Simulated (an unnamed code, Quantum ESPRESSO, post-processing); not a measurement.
# Thickness dependence of 1T-ZrSe2, part 4 of 9

What does each added layer of 1T-ZrSe2 bring in screening, and what does it do to the gap?

Quantum ESPRESSO 7.5; plane-wave DFT, LDA, GBRV ultrasoft pseudopotentials; geometry by the unnamed code with PAW datasets.

So far. Step 6 (Electrostatic potential, 1 layer): The slope in the vacuum is 0.100 eV/Å for an applied 0.10 V/Å, as it should be. Step 7 (Band structure, 1 layer: no field): Along this path the valence top lies at Γ and the conduction bottom at M.

## 8. Polarisability from the dipole between 0 and 0.1 V/A, 1 layer

Read from the output:

| Quantity | Value |
| --- | --- |
| change of slope in the vacuum | 0.10000 eV/Å |
| polarisability a cell | 5.208 Å³ |
| sheet polarisability 4πα/A | 5.215 Å |

Change of the potential energy, second field less first against z:

```
z (Å)  change of the potential energy, second field less first (eV)
  0.0                                                        -0.381
  0.5                                                        -0.712
  1.0                                                        -0.662
  1.5                                                        -0.612
  2.0                                                        -0.562
  2.5                                                        -0.512
  3.0                                                        -0.462
  3.5                                                        -0.412
  4.0                                                        -0.362
  4.5                                                        -0.312
  5.0                                                        -0.262
  5.5                                                        -0.212
  6.0                                                        -0.163
  6.5                                                        -0.115
  7.0                                                       -0.0714
  7.5                                                       -0.0367
  8.0                                                       -0.0167
  8.5                                                      -0.00878
  9.0                                                      -0.00548
  9.5                                                      -0.00426
 10.0                                                      -0.00184
 10.5                                                       0.00209
 11.0                                                       0.00425
 11.5                                                       0.00553
 12.0                                                       0.00902
 12.5                                                        0.0176
 13.0                                                        0.0391
 13.5                                                        0.0750
 14.0                                                         0.119
 14.5                                                         0.167
 15.0                                                         0.217
 15.5                                                         0.267
 16.0                                                         0.317
 16.5                                                         0.367
 17.0                                                         0.417
 17.5                                                         0.467
 18.0                                                         0.517
 18.5                                                         0.567
 19.0                                                         0.617
 19.5                                                         0.667
 20.0                                                         0.436
```

## 9. Geometry from the unnamed code, 2 layers

Level of this step: plane-wave DFT, PBE-D3(BJ), unnamed-code PAW (unnamed code).

System of this step: 1T-ZrSe2, 2 layers, AA stacking. The cell holds 6 atoms: 4 Se and 2 Zr. Cell: a = 3.800 Å, b = 3.800 Å, c = 27.227 Å, α = 90.0°, β = 90.0°, γ = 120.0°. It derives from ZrSe2. Vacuum lies along c.

Contents of input.yaml:

```yaml
crystal:
  lattice:
    - [3.8, 0.0, 0.0]
    - [-1.9, 3.2908965344, 0.0]
    - [0.0, 0.0, 27.2266923323]
  atoms:
    - { symbol: Se, position: [0.6666666667, 0.3333333333, 0.3121936332] }
    - { symbol: Zr, position: [0.0, 0.0, 0.3757956699] }
    - { symbol: Se, position: [0.3333333333, 0.6666666667, 0.4393977065] }
    - { symbol: Se, position: [0.6666666667, 0.3333333333, 0.5606022935] }
    - { symbol: Zr, position: [0.0, 0.0, 0.6242043301] }
    - { symbol: Se, position: [0.3333333333, 0.6666666667, 0.6878063668] }
kpoints:
  mp_grid: { grid: [6, 6, 1] }
hamiltonian:
  xc: pbe
  dispersion: d3bj
scf:
  occupations: { method: fermi_dirac, width: 0.05 }
  convergence: { dr2_threshold: 1.0e-08 }
efield:
  axis: 3
  dipole_correction: true
  ramp_position: 0.97
  ramp_width: 0.04
relax:
  f_tol: 0.01
  cell: { fix: [c, alpha, beta] }
output:
  write_potential: true
  write_density: true
  volumetric_format: npy
```

The run is started by

```console
dft run input.yaml --threads 4 --pin off --max-ram 8192MiB --backend cpu --events-out ev --progress --plain --runs-dir out
```

Numbers of over 12 decimals in the logs are rounded to 6 here.

Log:

```text
[...]
Crystal: 6 atoms, lattice volume = 340.481 Å³
Basis set: ecut = 420 eV, 6667 PW (Γ), exchange–correlation on 54×54×384 points (8 copies of the dense FFT grid, shifted against one another)
Bands: 53, of which v1, the nominal top of the filled ones, is band 44 counted from 1 (43 counted from 0)
Symmetry: 6 space group operations
k-points: 7 of 36 (time reversal used)
[...]
SCF iter   1: F=—  HF=-30253.490108 eV  |F-HF|=—  |Δ(HF+E_count)|=         —  Δρ=9.15e-4  dr2=9.13e-3  ethr=1.77e-3  p=0.000 e·Å  D=7.45e-6 V/Å  ΔV_dip=-0.00 eV  dr2_dipole=1.05e-6  V_vac-E_F(+/−)=5.34/5.34 eV  ⟨swp⟩=6.9  Hψ=1379  notcnv=0  defer=1
[...]
SCF iter   7: F=-30253.490394 eV  HF=-30253.490394 eV  |F-HF|=3.31e-8  |Δ(HF+E_count)|=   1.21e-7  Δρ=1.08e-6  dr2=3.63e-9  ethr=1.14e-11  p=0.000 e·Å  D=8.02e-7 V/Å  ΔV_dip=-0.00 eV  dr2_dipole=8.47e-12  V_vac-E_F(+/−)=5.43/5.43 eV  ⟨swp⟩=8.9  Hψ=2308  notcnv=0
SCF 1 converged in 7 iterations: F = -30253.490394 eV  dr2 = 3.63e-9
[...]
relax step   1: F+E_penalty+E_count = -30253.49039387 eV  Δ(F+E_penalty+E_count) = +0.000e0 eV  max|allowed force component| = 1.415e0 eV/Å  Δτ_max = 0.0000 Å  P = -3.490 GPa  Ω = 340.481 Å³  fix = [c, alpha, beta]  reactions: c -4.905 GPa  (7 SCF iters, accepted)
Crystal: 6 atoms, lattice volume = 332.197 Å³
Basis set: ecut = 420 eV, 6547 PW (Γ), exchange–correlation on 54×54×384 points (8 copies of the dense FFT grid, shifted against one another)
[...]
SCF iter  11: F=-30253.908870 eV  HF=-30253.908870 eV  |F-HF|=1.41e-9  |Δ(HF+E_count)|=   3.03e-8  Δρ=5.21e-7  dr2=3.03e-9  ethr=1.14e-11  p=0.000 e·Å  D=2.95e-6 V/Å  ΔV_dip=-0.00 eV  dr2_dipole=8.01e-10  V_vac-E_F(+/−)=5.34/5.34 eV  ⟨swp⟩=7.6  Hψ=2311  notcnv=0
SCF 2 converged in 11 iterations: F = -30253.908870 eV  dr2 = 3.03e-9
relax step   2: F+E_penalty+E_count = -30253.90887042 eV  Δ(F+E_penalty+E_count) = -4.185e-1 eV  max|allowed force component| = 5.502e-1 eV/Å  Δτ_max = 0.1948 Å  P = +0.872 GPa  Ω = 332.197 Å³  energy of the carried Pulay correction = +3.160e-4 eV  fix = [c, alpha, beta]  reactions: c +1.010 GPa  (11 SCF iters, accepted)
Crystal: 6 atoms, lattice volume = 332.309 Å³
[...]
SCF iter   9: F=-30253.997080 eV  HF=-30253.997080 eV  |F-HF|=4.17e-9  |Δ(HF+E_count)|=   2.75e-8  Δρ=5.43e-7  dr2=6.61e-10  ethr=1.14e-11  p=0.000 e·Å  D=4.06e-7 V/Å  ΔV_dip=-0.00 eV  dr2_dipole=5.14e-13  V_vac-E_F(+/−)=5.37/5.37 eV  ⟨swp⟩=9.0  Hψ=2298  notcnv=0
SCF 3 converged in 9 iterations: F = -30253.997080 eV  dr2 = 6.61e-10
[...]
relax step   3: F+E_penalty+E_count = -30253.99708001 eV  Δ(F+E_penalty+E_count) = -8.821e-2 eV  max|allowed force component| = 9.280e-2 eV/Å  Δτ_max = 0.1919 Å  P = -0.302 GPa  Ω = 332.309 Å³  energy of the carried Pulay correction = +3.118e-4 eV  fix = [c, alpha, beta]  reactions: c -0.587 GPa  (9 SCF iters, accepted)
[...]
relax step   4: F+E_penalty+E_count = -30254.03126133 eV  Δ(F+E_penalty+E_count) = -3.418e-2 eV  max|allowed force component| = 8.786e-2 eV/Å  Δτ_max = 0.1935 Å  P = -0.134 GPa  Ω = 331.190 Å³  energy of the carried Pulay correction = +3.550e-4 eV  fix = [c, alpha, beta]  reactions: c -0.284 GPa  (9 SCF iters, accepted)
[...]
relax step   5: F+E_penalty+E_count = -30254.03294858 eV  Δ(F+E_penalty+E_count) = -1.687e-3 eV  max|allowed force component| = 8.731e-3 eV/Å  Δτ_max = 0.0300 Å  P = -0.004 GPa  Ω = 332.179 Å³  energy of the carried Pulay correction = +3.167e-4 eV  fix = [c, alpha, beta]  reactions: c +0.001 GPa  (7 SCF iters, accepted)
[...]
relax step   6: F+E_penalty+E_count = -30254.03295853 eV  Δ(F+E_penalty+E_count) = -9.952e-6 eV  max|allowed force component| = 6.978e-3 eV/Å  Δτ_max = 0.0100 Å  P = -0.001 GPa  Ω = 332.187 Å³  energy of the carried Pulay correction = +3.165e-4 eV  fix = [c, alpha, beta]  reactions: c -0.006 GPa  (7 SCF iters, accepted)
[...]
SCF iter   4: F=-30254.032595 eV  HF=-30254.032595 eV  |F-HF|=4.55e-10  |Δ(HF+E_count)|=   6.42e-9  Δρ=4.69e-7  dr2=5.36e-10  ethr=1.14e-11  p=-0.000 e·Å  D=-1.56e-6 V/Å  ΔV_dip=0.00 eV  dr2_dipole=9.20e-15  V_vac-E_F(+/−)=5.37/5.37 eV  ⟨swp⟩=9.7  Hψ=2386  notcnv=0
SCF 7 converged in 4 iterations: F = -30254.032595 eV  dr2 = 5.36e-10
relax step   7: F+E_penalty+E_count = -30254.03259535 eV  Δ(F+E_penalty+E_count) = +3.632e-4 eV  max|allowed force component| = 7.083e-3 eV/Å  Δτ_max = 0.0000 Å  P = +0.000 GPa  Ω = 332.187 Å³  fix = [c, alpha, beta]  reactions: c -0.005 GPa  stress off target by 2.60e-3 GPa on what of the cell is left free  SCF on the basis re-selected at this cell (its energy is not comparable with the rows above)  (4 SCF iters)
basis re-selected at this cell: Δ(F+E_penalty+E_count) = +3.632e-4 eV, ΔP = +0.001 GPa vs the last step (what re-selecting the basis moved, of the pressure what is left beyond the Pulay correction that the steps carried, after the strain that the cell walked since its last selection, with what the two solves' SCF thresholds leave and, on support functions, any second-order correction that the steps lacked; it is no m [...]
SCF converged after 4 iterations
Free energy (F): -30254.032595 eV
[...]
Internal energy: -30254.029262 eV  (E = F + TS)
E sigma→0 (E₀):  -30254.030929 eV
Entropy (-TS):   -0.003333 eV (-0.556 meV/atom)
Fermi energy:    1.256021 eV
Dipole field:    D = -0.000002 V/Å  (p = -0.000003 e·Å, saw-weighted, corrected)
Work function:   Φ+ = 5.3737 eV   Φ− = 5.3737 eV
[...]
--- Forces (eV/Å), atoms counted from 1 ---
  atom   1  Se     0.00000000    -0.00000000    -0.00392241
  atom   2  Zr    -0.00000000     0.00000000     0.00260000
  atom   3  Se     0.00000000     0.00000000     0.00708189
  atom   4  Se     0.00000000    -0.00000000    -0.00708294
  atom   5  Zr     0.00000000    -0.00000000    -0.00259861
  atom   6  Se     0.00000000     0.00000000     0.00392199
  max |Σ_I F_I| component: 8.86e-8 eV/Å
--- Stress (GPa, compression-positive) ---
        0.002597       0.000000      -0.000000
        0.000000       0.002597      -0.000000
       -0.000000      -0.000000      -0.004790
  P = ⅓ Tr σ = 0.0001 GPa (0.001 kbar)
--- Band table (eV; the first three rows and the last of 7) ---
  k-point 0: bands = [... 40 lower, 0.9968, 0.9968, 1.1233, 1.1233, 2.1746, 2.1746, 2.1938, 2.1938, ... 5 higher]
  k-point 1: bands = [... 40 lower, 0.0573, 0.3089, 0.4587, 0.6486, 2.1097, 2.1271, 2.9284, 2.9505, ... 5 higher]
  k-point 2: bands = [... 40 lower, -0.4588, -0.1070, 0.0800, 0.1228, 1.6134, 1.7101, 3.5096, 3.5683, ... 5 higher]
  k-point 6: bands = [... 40 lower, -1.1857, -1.0130, -1.0129, -0.7832, 2.9670, 2.9970, 3.3550, 3.3550, ... 5 higher]
--- Relaxed structure (6 steps of the walk, 6 accepted, 1 SCFs on fresh bases) ---
[...]
cell:  # Å, volume = 332.1867 Å³
    - [3.753430, 0.0, 0]
    - [-1.876715, 3.250566, 0]
    - [0, 0, 27.2266923323]
  atoms:
    - { symbol: Se, position: [0.666667, 0.333333, 0.330356] }
    - { symbol: Zr, position: [1.3991610757532222e-17, 3.9976030735806314e-18, 0.388852] }
    - { symbol: Se, position: [0.333333, 0.666667, 0.447237] }
    - { symbol: Se, position: [0.666667, 0.333333, 0.552763] }
    - { symbol: Zr, position: [-1.3991611122349674e-17, -3.99760317781419e-18, 0.611148] }
    - { symbol: Se, position: [0.333333, 0.666667, 0.669644] }
```

The job ended after 23 s (4 threads of Arm Neoverse V1, shared host; peak memory 0.74 GiB; 89 s of CPU time).

Step by step:

```
step  energy less that of the first step (eV)  largest force component (eV/Å)  pressure (GPa)  volume (Å³)
   1                                   0.0000                          1.4147           -3.49       340.48
   2                                  -0.4185                          0.5502            0.87       332.20
   3                                  -0.5067                          0.0928           -0.30       332.31
   4                                  -0.5409                          0.0879           -0.13       331.19
   5                                  -0.5426                          0.0087            0.00       332.18
   6                                  -0.5426                          0.0070            0.00       332.19
  7*                                  -0.5422                          0.0071            0.00       332.19
```

Relaxation steps marked * repeat the geometry before them on a plane-wave basis chosen anew for their cell, so energy and pressure can jump there.

```
cell as run  before  after  change
      a (Å)   3.800  3.753  -1.2 %
      b (Å)   3.800  3.753  -1.2 %
```

The atoms that moved most (Å, along periodic axes as changes of fractional coordinates times the final cell, across vacuum about the mean position):

```
atom     dx     dy      dz  length
 Se6  0.000  0.000  -0.494   0.494
 Se1  0.000  0.000   0.494   0.494
 Zr5  0.000  0.000  -0.355   0.355
 Zr2  0.000  0.000   0.355   0.355
 Se3  0.000  0.000   0.213   0.213
 Se4  0.000  0.000  -0.213   0.213
```

Final coordinates:

```xyz
6
Lattice="3.7534 0.0000 0.0000 -1.8767 3.2506 0.0000 0.0000 0.0000 27.2267" Properties=species:S:1:pos:R:3
Se    1.8767    1.0835    8.9945
Zr    0.0000    0.0000   10.5872
Se    0.0000    2.1670   12.1768
Se    1.8767    1.0835   15.0499
Zr    0.0000    0.0000   16.6395
Se    0.0000    2.1670   18.2322
```

Numbers from this step:

- free energy: -30254.0326 eV
- energy at zero smearing: -30254.0309 eV
- smearing term TS: 0.003333 eV
- Fermi energy: 1.256 eV
- gap by band count: 0.2897 eV
- dipole along the normal: -3.04e-6 e·Å
- vacuum level at the upper face over a Fermi level inside the gap: 5.374 eV
- vacuum level at the lower face over a Fermi level inside the gap: 5.374 eV

## 10. SCF with pw.x, 2 layers: no field

Level of this step: plane-wave DFT, LDA, GBRV ultrasoft pseudopotentials (Quantum ESPRESSO 7.5).

Contents of n2.f0.in:

```
&control
  prefix = 'n2.f0'
  outdir = './out'
  pseudo_dir = './pseudo'
  calculation = 'scf'
  tprnfor = .true.
  tefield = .true.
  dipfield = .true.
/
&system
  ibrav = 0
  nat = 6
  ntyp = 2
  ecutwfc = 40
  ecutrho = 200
  occupations = 'smearing'
  smearing = 'fd'
  degauss = 0.004
  edir = 3
  emaxpos = 0.97
  eopreg = 0.04
  eamp = 0.0
  nbnd = 28
/
&electrons
  conv_thr = 1e-09
  mixing_beta = 0.4
  electron_maxstep = 120
  mixing_mode = 'plain'
/
ATOMIC_SPECIES
  Se  78.9710  se_lda_v1.uspp.F.UPF
  Zr  91.2240  zr_lda_v1.uspp.F.UPF
CELL_PARAMETERS angstrom
  3.75343044688834 0.00000000000000 -0.00000000000000
  -1.87671522344417 3.25056611834328 0.00000000000000
  -0.00000000000000 0.00000000000000 27.22669233230000
ATOMIC_POSITIONS crystal
  Se  0.666666666667 0.333333333333 0.330355826593
  Zr  0.000000000000 0.000000000000 0.388852268111
  Se  0.333333333333 0.666666666667 0.447236557354
  Se  0.666666666667 0.333333333333 0.552763444312
  Zr  -0.000000000000 -0.000000000000 0.611147731549
  Se  0.333333333333 0.666666666667 0.669644172081
K_POINTS automatic
  6 6 1 0 0 0
```

The run is started by

```console
OMP_NUM_THREADS=1 mpirun -n 4 pw.x -nk 2 -in n2.f0.in > n2.f0.out
```

Log:

```text
[banner, memory and clock lines left out]
Program PWSCF v.7.5 starts
[...]
number of electrons       =        48.00
     number of Kohn-Sham states=           28
     kinetic-energy cutoff     =      40.0000  Ry
     charge density cutoff     =     200.0000  Ry
[...]
number of k points=    20  Fermi-Dirac smearing, width (Ry)=  0.0040
[...]
Dense  grid:   106779 G-vectors     FFT dimensions: (  32,  32, 240)
[...]
negative rho (up, down):  1.169E-01 0.000E+00
[...]
Starting wfcs are   42 randomized atomic wfcs
[...]
negative rho (up, down):  1.184E-01 0.000E+00
[...]
estimated scf accuracy    <       0.22925218 Ry
[...]
negative rho (up, down):  1.194E-01 0.000E+00
[...]
estimated scf accuracy    <       0.04540132 Ry
[...]
negative rho (up, down):  1.202E-01 0.000E+00
[...]
estimated scf accuracy    <       0.01224113 Ry
[...]
negative rho (up, down):  1.206E-01 0.000E+00
[...]
estimated scf accuracy    <       0.00276548 Ry
[...]
negative rho (up, down):  1.208E-01 0.000E+00
[...]
estimated scf accuracy    <       0.01123067 Ry
[...]
negative rho (up, down):  1.209E-01 0.000E+00
[...]
estimated scf accuracy    <       0.02232337 Ry
[...]
negative rho (up, down):  1.209E-01 0.000E+00
[...]
estimated scf accuracy    <       0.00015710 Ry
[...]
negative rho (up, down):  1.209E-01 0.000E+00
[...]
estimated scf accuracy    <       0.00003779 Ry
[...]
negative rho (up, down):  1.209E-01 0.000E+00
[...]
estimated scf accuracy    <       0.00001011 Ry
[...]
negative rho (up, down):  1.209E-01 0.000E+00
[...]
estimated scf accuracy    <       0.00000151 Ry
[...]
negative rho (up, down):  1.209E-01 0.000E+00
[...]
estimated scf accuracy    <       0.00000044 Ry
[...]
negative rho (up, down):  1.209E-01 0.000E+00
[...]
estimated scf accuracy    <       0.00000007 Ry
[...]
negative rho (up, down):  1.209E-01 0.000E+00
[...]
estimated scf accuracy    <          6.7E-09 Ry
[...]
negative rho (up, down):  1.209E-01 0.000E+00
[...]
Total length         49.3930 bohr
[...]
estimated scf accuracy    <          2.2E-09 Ry
[...]
negative rho (up, down):  1.209E-01 0.000E+00
[...]
Computed dipole along edir(3) :
        Dipole                0.0000 Ry au,          0.0001 Debye
        Dipole field          0.0000 Ry au,
        Potential amp.       -0.0000 Ry
        Total length         49.3930 bohr
[...]
the Fermi energy is     0.3084 ev
!    total energy              =    -371.91958121 Ry
     estimated scf accuracy    <          1.1E-10 Ry
     smearing contrib. (-TS)   =      -0.00052169 Ry
     internal energy E=F+TS    =    -371.91905952 Ry
[...]
one-electron contribution =   -2022.97629546 Ry
     hartree contribution      =    1015.72760803 Ry
     xc contribution           =    -152.56733524 Ry
     ewald contribution        =     787.89696315 Ry
     electric field correction =       0.00000000 Ry
     convergence has been achieved in  15 iterations
     negative rho (up, down):  1.209E-01 0.000E+00
[...]
Total force =     0.029912     Total SCF correction =     0.000036
[...]
```

Read from the output:

| Property | Result |
| --- | --- |
| free energy | -5060.2237 eV |
| energy at zero smearing | -5060.2201 eV |
| Fermi energy | 0.3084 eV |
| dipole along the normal | 2.08e-5 e·Å |
| valence top, on the run's zero | 0.2171 eV |
| conduction bottom, on the run's zero | 0.4294 eV |
| gap by band count | 0.2122 eV |

## 11. Potential by pp.x, 2 layers

Contents of n2.f0.pot.in:

```
&inputpp
  prefix = 'n2.f0'
  outdir = './out'
  filplot = 'n2.f0.pot.dat'
  plot_num = 11
/
```

The run is started by

```console
OMP_NUM_THREADS=1 mpirun -n 4 pp.x -in n2.f0.pot.in > n2.f0.pot.out
```

Read from the output:

```
slope of the potential above                                          : 1.66e-5 eV/Å
upper vacuum line continued to the top atoms, over the valence top    : 5.722 eV
slope of the potential below                                          : -1.22e-5 eV/Å
lower vacuum line continued to the bottom atoms, over the valence top : 5.722 eV
vacuum level at the upper face over the valence top of the mesh       : 5.722 eV
vacuum level at the lower face over the valence top of the mesh       : 5.723 eV
```

(Part 4 of 9 ends here.)

[Logs are printed without paths, hosts, clocks, repeated set-up lines and the standing remarks that a program may print on its own settings, such as how far it seeks lower states.]

[Hosts, paths, dates, database ids (printed as entryN), source tags and the programs' standing remarks are cut or masked in the printed files.]

[Maps of the electrostatic potential energy from the unnamed code leave out the sawtooth potential of an applied field or a dipole correction, so their vacuum need not be flat; planar profiles and work functions include it.]
